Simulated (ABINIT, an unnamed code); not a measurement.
TiTe2 (P-3m1): zone-centre phonons. The cell holds 3 atoms: 1 Ti and 2 Te. Cell: a = 3.631 Å, b = 3.631 Å, c = 16.300 Å, α = 90.0°, β = 90.0°, γ = 120.0°. Vacuum lies along c. The calculation used DFT LDA, scalar-relativistic, plane waves, PseudoDojo norm-conserving pseudopotentials in ABINIT 10.8.3, with cutoff 38 Ha, 12×12×1 k-mesh, nonlocal form spherical harmonics, Gaussian occupations, smearing width 0.01 Ha, q point (0, 0, 0), tolvrs 1.00e-10 in one of its runs. The space group after relaxation is P-3m1 and the area per atom is 3.81 Å². The highest optical zone-centre mode (no LO-TO term) is 276.6 cm⁻¹ and the lowest optical zone-centre mode is 97 cm⁻¹. The imaginary optical modes at the zone centre (no q mesh in this session) are none. At the LDA level the optical modes of TiTe2 (P-3m1) at the zone centre run from 97 to 277 cm⁻¹. These are harmonic frequencies at zero temperature: anharmonic shifts and linewidths and thermal expansion are left out. Spin-orbit coupling is left out, which can matter for the heavy elements here. The sheet is repeated along c with vacuum between and no cut of the Coulomb interaction; dielectric tensors refer to the cell with its vacuum, no LO-TO term enters the bands, and the bending branch near Γ is rough. In a metal the frequencies hang on the k mesh and the smearing, most of all near Kohn anomalies. A run in a second program is left out, since it treats the direction across the vacuum otherwise.

Wall times in the study that this comes from, which may hold more runs than are used here (ABINIT, LDA, TiTe2, 3 atoms), on shared hosts:

| run | k-mesh | cutoff | hardware | runs | wall time |
| --- | --- | --- | --- | --- | --- |
| single point | 6×6×1 | 38 Ha | 7 MPI ranks of Arm Neoverse V1 | 1 | 36 s |
| relax atoms and the cell in the plane | 6×6×1 | 38 Ha | 7 MPI ranks of Arm Neoverse V1 | 1 | 7.5 min |
| relax atoms and the cell in the plane | 12×12×1 | 47 Ha | 16 MPI ranks of Arm Neoverse V1 | 1 | 11 min |
| single point | 12×12×1 | 38 Ha | 16 MPI ranks of Arm Neoverse V1 | 1 | 95 s |
| zone-centre linear response | 12×12×1 | 38 Ha | 16 MPI ranks of Arm Neoverse V1 | 1 | 7.6 min |
| zone-centre analysis | 12×12×1 | 38 Ha | 1 thread of Arm Neoverse V1 | 2 | 0.5 to 0.51 s each |

Each time is that of one step. Some steps read the files of earlier runs, which need not all be listed here.

[Hosts, paths, dates, database ids (printed as entryN), source tags and the programs' standing remarks are cut or masked in the printed files.]
